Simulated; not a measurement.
# H on Al(110), hollow start, 2x2 cell: photoemission fingerprints, part 2 of 3

Aim: how the adsorbate changes the work function, the valence spectrum and the core levels in H on Al(110), hollow start, 2x2 cell.

DFT, PBE, plane-wave PAW, default files, scalar-relativistic.

So far, work function, upper face (eV): step 2 (the clean face) 3.95; step 3 (relaxation) 4.09.

### Step 4. Layer-resolved bands, DOS and potential (continued)

Sums over each group's atoms; a table of it gives point samples, which can step over narrow peaks. DOS of the group against E, zero at the Fermi level; 7 of 9 lines; values in states/eV:

```csv
E (eV),other layers: Al 3p,layer 2: Al 3p,other layers: Al 3s,layer 3: Al 3p,layer 1: Al 3p,layer 1: Al 3s,layer 2: Al 3s
-12,0,0,0,0,0,0,0
-11,6.1e-5,1.9e-5,1.9e-4,5.7e-6,3.9e-5,8.6e-5,1.5e-4
-10,0.336,0.223,0.335,0.220,0.158,0.164,0.286
-9,0.516,0.512,0.541,0.631,0.195,0.400,0.288
-8,0.821,0.684,0.671,0.867,0.434,0.588,0.299
-7,1.19,0.649,0.780,0.767,0.676,0.555,0.343
-6,1.28,0.628,0.837,0.667,0.964,0.374,0.413
-5,1.29,0.959,1.04,0.794,0.840,0.193,0.443
-4,1.49,0.835,0.823,0.817,0.656,0.197,0.333
-3,2.56,1.05,0.958,0.964,0.840,0.371,0.417
-2,2.18,1.18,0.813,1.08,0.770,0.228,0.331
-1,2.43,1.23,1.00,0.984,1.04,0.487,0.495
0,3.10,1.34,1.46,1.38,1.53,0.840,0.686
1,3.36,1.50,1.23,1.18,1.58,0.534,0.579
2,3.12,1.12,0.761,1.17,1.59,0.447,0.426
3,3.67,1.29,0.959,1.60,1.89,0.535,0.593
```

This run's widths, added to any smearing of the DOS itself: Gaussian 0.35 eV, Lorentzian 0.2 eV plus 0.08 an eV of depth. The intensity by binding energy, zero at the Fermi level; values in % of the maximum within 13 eV:

```csv
binding energy (eV),21.2 eV,40.8 eV,1486.7 eV,5950 eV,8047.8 eV
-1.0,3.34,4.88,4.70,4.72,4.72
-0.5,6.85,10.5,10.4,10.5,10.5
0.0,42.1,67.5,68.3,68.7,68.8
0.5,59.4,96.9,97.2,97.3,97.3
1.0,56.9,95.5,97.3,97.3,97.4
1.5,63.0,96.9,94.6,94.6,94.6
2.0,51.8,86.3,81.4,79.6,79.5
2.5,49.1,83.7,78.4,76.3,76.1
3.0,59.7,88.4,82.5,81.5,81.5
3.5,67.6,87.9,78.4,78.1,78.2
4.0,74.0,87.9,76.8,77.6,77.7
4.5,90.1,97.8,82.9,84.7,85.0
5.0,91.1,95.9,79.3,81.2,81.4
5.5,95.1,95.3,74.9,76.7,77.0
6.0,99.9,97.4,74.5,76.3,76.5
6.5,96.5,94.3,72.2,73.9,74.1
7.0,83.1,84.8,67.8,69.4,69.6
7.5,64.0,70.6,60.9,62.5,62.6
8.0,54.3,63.8,59.0,60.8,61.0
8.5,44.8,55.9,55.6,57.7,57.9
9.0,33.4,44.6,47.9,50.0,50.2
9.5,22.4,32.8,38.6,40.6,40.8
10.0,16.6,25.8,33.2,35.4,35.6
10.5,11.7,18.1,24.4,26.3,26.4
11.0,6.81,10.1,13.1,14.0,14.1
11.5,-,5.86,7.09,7.54,7.58
12.0,-,3.98,4.56,4.82,4.84
```

Maxima picked by a test of local sharpness, so broad peaks and shoulders can be missing; peaks within 0.45 eV of a curve's cut are left out. Valence peaks, by row:

```csv
photon energy (eV),binding energy (eV),height (% of the maximum within 13 eV),main shell,its share (%)
21.2,6,100,H 1s,81.81
21.2,4.7,93.87,H 1s,78.41
21.2,1.55,63.42,H 1s,63.14
21.2,0.55,59.41,H 1s,58.59
21.2,0.3,59.71,H 1s,60.03
40.8,5.95,97.51,H 1s,41.55
40.8,4.7,100,H 1s,36.47
40.8,3.75,88.79,Al 3p,36.84
40.8,3.15,89.13,Al 3p,40.88
40.8,1.55,97.22,Al 3p,40.84
40.8,0.7,98.72,Al 3s,44.75
1487,4.65,83.9,Al 3s,87.02
1487,3.05,82.67,Al 3s,83.94
1487,0.7,100,Al 3s,86.56
5950,4.65,85.86,Al 3s,97.17
5950,3.05,81.81,Al 3s,96.37
5950,0.7,100,Al 3s,97
8048,4.65,86.13,Al 3s,97.98
8048,3.05,81.82,Al 3s,97.41
8048,0.7,100,Al 3s,97.86
```

The planar mean, electrostatic potential oscillates, so the rows of the table below give means over windows of 1 Å about each position, cut where the curve ends. Its maxima inside the range that stand out by 2 % of the span (Å: eV): 8.9: -4.14, 10.4: -4.17, 11.8: -4.19. Its minima: 8.2: -5.16, 9.6: -5.24, 11.1: -5.21, 12.5: -5.29.

From the Fermi level. Table of planar mean, electrostatic potential by z; means over each step:

z (Å), planar mean, electrostatic potential (eV) and a bar from the least value:
```
        0       4.07 ##############################
        1       4.07 ##############################
        2       4.07 ##############################
        3       4.07 ##############################
        4       4.06 ##############################
        5       3.97 ##############################
        6       3.00 ##########################
        7      -1.89 ##########
        8      -4.63 #
        9      -4.46 #
       10      -4.68 #
       11      -4.83 
       12      -4.58 #
       13      -4.38 #
       14      -1.17 ############
       15       3.10 ###########################
       16       4.00 ##############################
       17       4.06 ##############################
       18       4.06 ##############################
       19       4.06 ##############################
       20       4.06 ##############################
       21       4.06 ##############################
```

Shapes are the site's partial DOS without matrix elements, which overweights lines from ligand s bands. Table of intensity by emission energy less the core level's binding energy, zero at the Fermi level; read off at these points; values in % of the unpolarised maximum:

```csv
emission energy less the core level's binding energy (eV),Al K-beta,"Al K-beta, E along x","Al K-beta, E along y","Al K-beta, E along z","Al L2,3"
-12.00,3.17,3.11,3.55,2.85,3.25
-11.50,4.36,4.27,4.85,3.95,5.27
-11.00,6.62,6.49,7.29,6.08,10.7
-10.50,10.8,10.8,12.0,9.68,23.3
-10.00,16.4,17.0,18.7,13.5,31.5
-9.50,22.4,23.3,25.7,18.3,34.9
-9.00,29.7,29.4,33.1,26.4,44.0
-8.50,36.4,35.4,41.2,32.7,51.0
-8.00,41.6,40.7,49.2,35.0,53.2
-7.50,46.2,44.5,55.7,38.2,53.4
-7.00,52.5,46.8,63.3,47.3,60.9
-6.50,57.1,49.6,69.6,51.9,64.6
-6.00,60.7,54.0,76.9,51.2,67.2
-5.50,64.1,60.3,79.9,52.2,67.1
-5.00,69.9,64.0,85.2,60.4,71.6
-4.50,75.3,67.5,87.2,71.3,76.9
-4.00,77.9,73.6,85.6,74.4,66.4
-3.50,85.3,83.2,88.8,83.8,66.6
-3.00,93.1,96.6,92.3,90.4,72.5
-2.50,98.0,104,93.0,96.6,64.2
-2.33,99.6,106,93.5,99.3,64.7
-2.22,100.0,106,92.5,102,64.8
-2.00,99.6,103,86.6,109,66.5
-1.72,99.3,99.7,79.3,119,79.2
-1.50,97.2,100,76.2,115,86.4
-1.00,94.1,99.3,76.7,105,86.4
-0.50,87.5,91.8,75.4,92.2,86.4
0.00,61.2,59.4,47.5,63.6,68.9
0.50,16.6,16.2,13.4,17.0,2.21
1.00,7.87,7.87,6.81,8.16,1.43
```

Sums over each group's atoms; left-over states aren't shared out by site. Site centres, by row:

```csv
group,element,shell,occupied states,centre of occupied part (eV),centre up to the window's top (eV)
adsorbate,H,1s,3.398,-5.024,-3.817
layer 1,Al,3s,3.971,-4.779,-2.618
layer 1,Al,3p,7.123,-4.024,-1.278
layer 2,Al,3s,3.79,-4.788,-2.537
layer 2,Al,3p,8.318,-4.048,-2.009
layer 3,Al,3s,3.741,-4.772,-2.507
layer 3,Al,3p,8.024,-4.412,-2.073
other layers,Al,3s,8.249,-4.51,-2.588
other layers,Al,3p,15.3,-3.695,-1.262
```

Shapes are the site's partial DOS without matrix elements, which overweights lines from ligand s bands. Emission peaks, by row:

```csv
line,energy (eV),height (%)
Al K-beta,-2.2,100
"Al K-beta, E along x",-2.3,106.1
"Al K-beta, E along x",-1.45,100.4
"Al K-beta, E along x",-0.9,99.64
"Al K-beta, E along y",-4.7,88.08
"Al K-beta, E along y",-2.35,93.6
"Al K-beta, E along y",-0.8,77.83
"Al K-beta, E along z",-6.5,51.91
"Al K-beta, E along z",-1.7,118.8
"Al L2,3",-7.95,53.32
"Al L2,3",-4.65,78.49
"Al L2,3",-3.75,69.11
"Al L2,3",-3.1,73.15
"Al L2,3",-1.5,86.7
"Al L2,3",-0.65,92.26
"Al L2,3",-0.15,100
```

The spectra weight each projected shell by its atomic cross section (Dirac–Hartree–Slater) and angular factor, for linear light with the analyser at 10° from the polarisation. Broadening, on top of any smearing of the DOS itself: a Gaussian of 0.35 eV and a Lorentzian of 0.2 eV plus 0.08 times the binding energy (full widths), Fermi edge at 300 K. Each atom is damped by exp[−depth/(λ cos θ)], θ = 0° from the normal, λ from the universal curve. Curves are cut 10 eV under the photon energy, above any shell that the free atom's threshold puts out of reach, or at the lower edge of the window: 11.2 eV at 21.2 eV, 12.4 eV at 40.8 eV, 12.4 eV at 1486.7 eV, 12.4 eV at 5950 eV and 12.4 eV at 8047.8 eV. Dipole terms alone, which is rough above 3 keV; no background, satellites or final-state effects.

Share of each shell in the spectrum's area (%), by photon energy:

```csv
shell,21.2 eV,40.8 eV,1486.7 eV,5950 eV,8047.8 eV
H 1s,71.4,28.0,0.2,0.1,0.0
Al 3s,23.2,38.3,87.1,97.2,98.0
Al 3p,5.4,33.7,12.7,2.8,2.0
```

Regions along c: top from 12.3 to 18.4 Å, middle from 9.3 to 12.3 Å, bottom from 3.5 to 9.3 Å.

States with weight above 0.08 nearest the zero at X of the zone, within the window kept, -7.9 to 3.7 eV (levels that the program groups as degenerate share a row):

```csv
E (eV),"weight, total","weight, top","weight, middle","weight, bottom"
-3.50,0.95,0.30,0.30,0.34
-3.31,0.67,0.16,0.23,0.28
-2.54,0.18,0.06,0.05,0.07
-0.50,0.50,0.13,0.12,0.25
-0.11,0.99,0.30,0.32,0.37
0.16,0.42,0.13,0.10,0.20
2.68,0.23,0.05,0.07,0.10
2.80,0.99,0.38,0.17,0.43
3.19,0.29,0.08,0.08,0.13
3.33,0.42,0.15,0.10,0.17
```

States with weight above 0.08 nearest the zero at Γ of the zone, within the window kept, -7.9 to 3.7 eV (levels that the program groups as degenerate share a row):

```csv
E (eV),"weight, total","weight, top","weight, middle","weight, bottom"
-2.38,1.00,0.11,0.66,0.23
-1.91,0.48,0.14,0.10,0.24
-1.45,0.29,0.10,0.06,0.13
-0.94,0.99,0.09,0.68,0.23
-0.78,0.99,0.28,0.28,0.44
0.16,0.09,0.02,0.02,0.04
0.66,0.85,0.21,0.25,0.40
1.21,0.49,0.11,0.16,0.22
1.68,0.96,0.31,0.30,0.34
1.82,0.60,0.22,0.13,0.24
```

States with weight above 0.08 nearest the zero at Y of the zone, within the window kept, -7.9 to 3.7 eV (levels that the program groups as degenerate share a row):

```csv
E (eV),"weight, total","weight, top","weight, middle","weight, bottom"
-1.65,0.99,0.38,0.29,0.33
-1.45,0.35,0.12,0.12,0.11
-0.50,0.39,0.17,0.13,0.09
0.09,0.14,0.05,0.03,0.06
0.16,0.15,0.06,0.05,0.04
0.40,0.86,0.30,0.19,0.36
1.21,0.12,0.03,0.04,0.05
1.72,1.00,0.12,0.64,0.24
1.82,0.17,0.03,0.06,0.08
1.84,0.95,0.09,0.65,0.22
```

States with weight above 0.08 nearest the zero at S of the zone, within the window kept, -7.9 to 3.7 eV (levels that the program groups as degenerate share a row):

```csv
E (eV),"weight, total","weight, top","weight, middle","weight, bottom"
-1.45,0.31,0.06,0.10,0.15
-1.30,0.99,0.30,0.26,0.43
-0.50,0.09,0.03,0.03,0.03
0.09,0.86,0.39,0.21,0.25
0.16,0.33,0.11,0.12,0.10
0.40,0.14,0.06,0.04,0.05
0.66,0.14,0.05,0.05,0.04
0.70,0.98,0.32,0.27,0.39
0.86,1.00,0.32,0.34,0.34
1.21,0.34,0.13,0.12,0.09
```

The largest force component on a free atom is 0.064 eV/Å, so the geometry isn't quite at rest for these settings. At the Fermi level the DOS is 12.53 states/eV a cell, and on the broadened curves Al 3p holds 61 % of the total there.

### Step 5. Core holes

XPS shifts tell sites apart. Each chosen atom gets a core hole in a self-consistent pass of its own.

File input.yaml:

```yaml
crystal:
  lattice:
    - [8.08, 0.0, 0.0]
    - [0.0, 5.713422792, 0.0]
    - [0.0, 0.0, 21.563422792]
  atoms:
    - { symbol: H, position: [0.4963928595, 0.25, 0.6682774876] }
    - { symbol: H, position: [0.9989469462, 0.75, 0.6645475211] }
    - { symbol: H, position: [0.5002054225, 0.75, 0.6637903035] }
    - { symbol: Al, position: [-0.0002939422, -0.0012397432, 0.6104152781] }
    - { symbol: Al_h, position: [0.4991783229, 0.0053472567, 0.6133140902] }
    - { symbol: Al_h, position: [-0.0002939422, 0.5012397432, 0.6104152781] }
    - { symbol: Al, position: [0.4991783229, 0.4946527433, 0.6133140902] }
    - { symbol: Al, position: [0.2521515374, 0.25, 0.5472632442] }
    - { symbol: Al, position: [0.7467356765, 0.25, 0.5478863044] }
    - { symbol: Al, position: [0.2503414001, 0.75, 0.5460446555] }
    - { symbol: Al, position: [0.7494937577, 0.75, 0.545839242] }
    - { symbol: Al_h, position: [0.0, 0.0, 0.480290699] }
    - { symbol: Al, position: [0.5, 0.0, 0.480290699] }
    - { symbol: Al, position: [0.0, 0.5, 0.480290699] }
    - { symbol: Al, position: [0.5, 0.5, 0.480290699] }
    - { symbol: Al, position: [0.25, 0.25, 0.41405095] }
    - { symbol: Al, position: [0.75, 0.25, 0.41405095] }
    - { symbol: Al, position: [0.25, 0.75, 0.41405095] }
    - { symbol: Al, position: [0.75, 0.75, 0.41405095] }
    - { symbol: Al, position: [0.0, 0.0, 0.347811202] }
    - { symbol: Al, position: [0.5, 0.0, 0.347811202] }
    - { symbol: Al, position: [0.0, 0.5, 0.347811202] }
    - { symbol: Al, position: [0.5, 0.5, 0.347811202] }
kpoints:
  mp_grid: { grid: [6, 8, 1] }
scf:
  occupations: { method: fermi_dirac, width: 0.05 }
  n_extra_bands: 17
hamiltonian:
  xc: pbe
  pseudopotentials: { kind: paw }
output:
  forces: true
  write_potential: true
  volumetric_format: []
  core_levels:
    shells: { Al_h: "2p" }
    counted_from: fermi_level
    add_spin: always
efield:
  axis: 3
  dipole_correction: true
```

Run with:

```bash
$ dft run input.yaml --threads 4 --pin off --max-ram 12288MiB --backend cpu --events-out ev --progress --plain --runs-dir out
```

Elapsed: 6.5 min, on 4 threads of Arm Neoverse V1, shared host; peak memory 2.9 GiB.

Numbers from this step:

| Property | Result |
| --- | --- |
| symmetry operations | 1 |

Each level is the free energy with the hole less that without it. The electron goes to the Fermi level, so the difference is a binding energy from E_F. The hole's nearest image is 5.7 Å away.

```csv
atom,region,shell,level (eV),shift (eV),"potential at nucleus, shift (V)",j lines (eV),doubts
Al5,layer 1,2p,73.18,+0.29,+0.52,73.46 / 73.04,-
Al6,layer 1,2p,73.02,+0.13,+0.28,73.30 / 72.88,-
Al12,layer 3,2p,72.89,+0.00,+0.00,73.17 / 72.75,-
```

Levels of p, d and f shells are means over their two j lines, weighted by degeneracy; the splitting comes from the atom's own solve. Shifts count from the last listed atom of each element. A higher potential at the nucleus binds core electrons more tightly, so that column is a rough initial-state shift.

The Al 2p lines of the listed atoms alone (other atoms of the cell aren't counted), as Gaussians 0.8 eV wide, no depth weighting. The intensity by Al 2p level; read off at these points:

Al 2p level (eV), intensity (%) and a bar:
```
     71.3          0 
     71.4          0 
     71.5          0 
     71.6          0 
     71.7          0 
     71.8          1 
     71.9          2 #
     72.0          4 #
     72.1          7 ##
     72.2         12 ####
     72.3         21 ######
     72.4         32 ##########
     72.5         46 ##############
     72.6         61 ##################
     72.7         76 #######################
     72.8         88 ###########################
     72.9         97 #############################
     73.0        100 ##############################
     73.1         97 #############################
     73.2         90 ###########################
     73.3         79 ########################
     73.4         66 ####################
     73.5         52 ################
     73.6         39 ############
     73.7         27 ########
     73.8         18 #####
     73.9         11 ###
     74.0          7 ##
     74.1          4 #
     74.2          2 #
     74.3          1 
     74.4          0 
     74.5          0 
     74.6          0 
     74.7          0 
     74.8          0
```

(Part 2 of 3 ends here.)

[Logs are printed without paths, hosts, clocks, repeated set-up lines and the standing remarks that a program may print on its own settings, such as how far it seeks lower states.]

[Hosts, paths, dates, database ids (printed as entryN), source tags and the programs' standing remarks are cut or masked in the printed files.]

[Maps of the electrostatic potential energy from the program leave out the sawtooth potential of an applied field or a dipole correction, so their vacuum need not be flat; work functions include it.]
